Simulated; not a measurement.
Entries from a set of simulations; values are calculated unless marked as measured.

### ZnCd, from a guessed structure to a relaxed one

The structure is cubic, space group Pm-3m (No. 221). The conventional cell has a = 3.396 Å, b = 3.396 Å, c = 3.396 Å, α = 90.00°, β = 90.00°, γ = 90.00°. Cd has 8 Zn at 2.94 Å nearest. Nearest to Zn lie 8 Cd at 2.94 Å. Farther neighbours are not listed.

```
method               : DFT, PBE, plane-wave PAW, files of the set soft_1, scalar-relativistic, no spin, cell and ions relaxed at zero pressure; PAW set soft_1 (and 1 further level or step)
program              : unnamed code
settings of one run  : cutoff 420 eV, 8×8×8 k-mesh, Fermi-Dirac occupations, smearing width 0.05 eV, PAW set soft 1
cost                 : 2 runs, 2.9 s in all on 4 threads of Arm Neoverse V2, shared host (the runs of this entry)
notes                : Bands cross the Fermi level, so it is a metal or semimetal at this level.
space group, relaxed : Pm-3m
conventional cell    : a = 3.396, b = 3.396, c = 3.396 Å; α = 90.0°, β = 90.0°, γ = 90.0°
volume per atom      : 19.59 Å³ (guess 16.74)
```

ZnCd relaxes to Pm-3m with a = 3.396, b = 3.396 and c = 3.396 Å. The guessed volume was 15 % too small.

[Logs are printed without paths, hosts, clocks, repeated set-up lines and the standing remarks that a program may print on its own settings, such as how far it seeks lower states.]

[Hosts, paths, dates, database ids (printed as entryN), source tags and the programs' standing remarks are cut or masked in the printed files.]
